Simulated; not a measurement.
# Simulated STM of Ag(111)-(2x1)-S, hcp site

What would an STM show on Ag(111)-(2x1)-S, hcp site at several biases?

Program: an electronic-structure code. Level of theory: plane-wave DFT, PBE-D3(BJ), built-in PAW, in the first sound run; inputs show where later runs differ. Results are calculated unless marked as measured.

**1. The starting structure**

The cell holds 9 atoms: 8 Ag and 1 S. Its edges and angles: a = 5.784 Å, b = 2.892 Å, c = 26.011 Å, α = 90.0°, β = 90.0°, γ = 60.0°. Vacuum lies along c.

**2. Relaxation**

The structure is relaxed first, because levels and dipoles at a surface follow the positions of the outer atoms.

Input file input.yaml:

```yaml
crystal:
  lattice:
    - [5.7841334701, 0.0, 0.0]
    - [1.4460333675, 2.504603262, 0.0]
    - [0.0, 0.0, 26.0107386103]
  atoms:
    - { symbol: Ag, position: [0.0, 0.0, 0.3267881058] }
    - { symbol: Ag, position: [0.5, 0.0, 0.3267881058] }
    - { symbol: Ag, position: [0.16666667, 0.33333333, 0.4175722483] }
    - { symbol: Ag, position: [0.66666667, 0.33333333, 0.4175722483] }
    - { symbol: Ag, position: [0.33333333, 0.66666667, 0.5083563908] }
    - { symbol: Ag, position: [0.83333333, 0.66666667, 0.5083563908] }
    - { symbol: Ag, position: [0.0, 0.0, 0.5991405333] }
    - { symbol: Ag, position: [0.5, 0.0, 0.5991405333] }
    - { symbol: S, position: [0.3333333333, 0.6666666667, 0.6732118942] }
kpoints:
  mp_grid: { grid: [6, 11, 1] }
hamiltonian:
  xc: pbe
  dispersion: d3bj
scf:
  occupations: { method: fermi_dirac, width: 0.1 }
  convergence: { dr2_threshold: 1.0e-08 }
efield:
  axis: 3
  dipole_correction: true
  ramp_position: 0.97
  ramp_width: 0.06
relax:
  f_tol: 0.015
  max_steps: 90
  constraints: [{ sites: [0, 1, 2, 3] }]
output:
  write_potential: true
  write_density: true
  volumetric_format: npy
```

Launch:

```bash
$ dft run input.yaml --threads 4 --pin off --max-ram 6144MiB --backend cpu --events-out ev --progress --plain --runs-dir out
```

The runs that follow: band densities for the images; another functional: hamiltonian.xc = "rpbe"; another functional: hamiltonian.xc = "lda"; the same run with other settings. Settings of the main run: cutoff 420 eV, 12×24×1 k-mesh, Fermi-Dirac occupations, smearing width 0.05 eV, surface Ag(111)-(2x1)-S, hcp site, biases (-0.2, -0.7, -1.5, 0.2, 0.7, 1.5) V, heights (2.5, 4) Å, PAW set soft 2.

What does the calculation give for the filled states, sample bias -0.2 V, setpoint the mean density at 4 Å; empty states, sample bias +0.7 V, setpoint the mean density at 4 Å; and empty states, sample bias +1.5 V, setpoint the mean density at 4 Å?

The bright spots lie over S in the filled states and over S in the empty states, with corrugations from 0.62 to 0.68 Å. Between 3 and 5 Å the density falls as exp(−2κz) with κ from 1.29 to 1.47 Å⁻¹, so the current drops by a factor of 13 to 19 per ångström. The Tersoff-Hamann model takes an s-wave tip and leaves out forces between tip and sample. Images nearer than 3 Å are at the edge of what it can describe.

| Quantity | Value |
| --- | --- |
| work function | 5.85 eV |
| filled states, sample bias -0.2 V, setpoint the mean density at 4 Å | corrugation 0.68 Å, highest over S |
| filled states, sample bias -0.7 V, setpoint the mean density at 4 Å | corrugation 0.64 Å, highest over S |
| filled states, sample bias -1.5 V, setpoint the mean density at 4 Å | corrugation 0.64 Å, highest over S |
| empty states, sample bias +0.2 V, setpoint the mean density at 4 Å | corrugation 0.66 Å, highest over S |
| empty states, sample bias +0.7 V, setpoint the mean density at 4 Å | corrugation 0.62 Å, highest over S |
| empty states, sample bias +1.5 V, setpoint the mean density at 4 Å | corrugation 0.62 Å, highest over S |

The in-plane cell was held at the value typed in, not relaxed. Spin-orbit coupling is left out, which matters for the bands of elements this heavy.

Wall times in the study that this comes from, which may hold more runs than are used here (Ag8S, 9 atoms, cutoff 420 eV), all on 4 threads of Arm Neoverse V2, shared host:

| run | level | k-mesh | wall time |
| --- | --- | --- | --- |
| relaxation of atoms | PBE-D3(BJ) | 6×11×1 | 2.2 min |
| SCF and DOS | PBE-D3(BJ) | 12×24×1 | 3.3 min |
| SCF | RPBE | 12×24×1 | 3.2 min |
| SCF | LDA | 12×24×1 | 3.2 min |
| SCF (altered settings) | PBE-D3(BJ) | 3×6×1 | 14 s |
| SCF (altered settings) | PBE-D3(BJ) | 12×24×1 | 5 min |

[Logs are printed without paths, hosts, clocks, repeated set-up lines and the standing remarks that a program may print on its own settings, such as how far it seeks lower states.]

[Hosts, paths, dates, database ids (printed as entryN), source tags and the programs' standing remarks are cut or masked in the printed files.]
